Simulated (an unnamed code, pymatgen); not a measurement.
## An unknown phase: cell and symmetry from its lines

A single-phase powder gives the lines below with Co Kα (mean) X-rays, λ = 1.79026 Å. Its formula is ScC6.

The pattern is calculated, not measured: kinematic powder X-ray diffraction, neutral independent atoms without anomalous dispersion, Lorentz-polarisation factor of an unpolarised beam without monochromator (pymatgen; isotropic B of 0.91 Å² (Sc) and 1.25 Å² (C)). Listed are lines of intensity 1 or more between 0° and 90°.

```csv
2θ (°),I
26.434,4.8
37.731,100.0
46.659,90.6
54.424,38.9
61.495,39.5
68.119,5.0
80.586,7.6
86.617,31.2
```

Find the lattice, the cell and the symmetry.

Take 1/d² = (2 sin θ/λ)² for each line. The values are whole multiples N of one number, 0.065244 Å⁻², so the metric is cubic with N = h² + k² + l².

| 2θ (°) | 1/d² (Å⁻²) | N | hkl | a = d√N (Å) |
| --- | --- | --- | --- | --- |
| 26.434 | 0.06524 | 1 | 100 | 3.9150 |
| 37.731 | 0.13049 | 2 | 110 | 3.9150 |
| 46.659 | 0.19573 | 3 | 111 | 3.9150 |
| 54.424 | 0.26098 | 4 | 200 | 3.9150 |
| 61.495 | 0.32621 | 5 | 210 | 3.9150 |
| 68.119 | 0.39146 | 6 | 211 | 3.9150 |
| 80.586 | 0.52195 | 8 | 220 | 3.9150 |
| 86.617 | 0.58720 | 9 | 221, 300 | 3.9150 |

Cell: a = 3.9150 Å; volume 60.0 Å³.

In the true structure no condition holds for general hkl: the lattice is primitive. The space group sets no further condition on zones or rows. Absences alone leave P23, Pm-3, P432, P-43m and Pm-3m; intensities must choose among them.

In the model, 1 formula unit of ScC6 fills the cell, 8.6 Å³ a site, density 3.24 g/cm³.

The pattern was computed from this structure, ScC6, Pm-3m (no. 221):

```csv
site,atom,x,y,z
1a,Sc,0,0,0
6f,C,1/2,1/2,0.8307
```

The structure is made up (other elements in a known structure type) and was relaxed with DFT (PBE) in that symmetry; it need not be stable.

Wall times of the underlying runs (ScC6), all on 4 threads of Arm Neoverse V2, shared host:

| program | run | level | atoms | k-mesh | cutoff | wall time |
| --- | --- | --- | --- | --- | --- | --- |
| pymatgen | X-ray powder pattern | – | – | – | – | 1.2 s |
| unnamed code | cell relaxation | PBE | 7 | 6×6×6 | 420 eV | 7.7 s |

[Logs are printed without paths, hosts, clocks, repeated set-up lines and the standing remarks that a program may print on its own settings, such as how far it seeks lower states.]

[A formula made up here can match a known compound.]
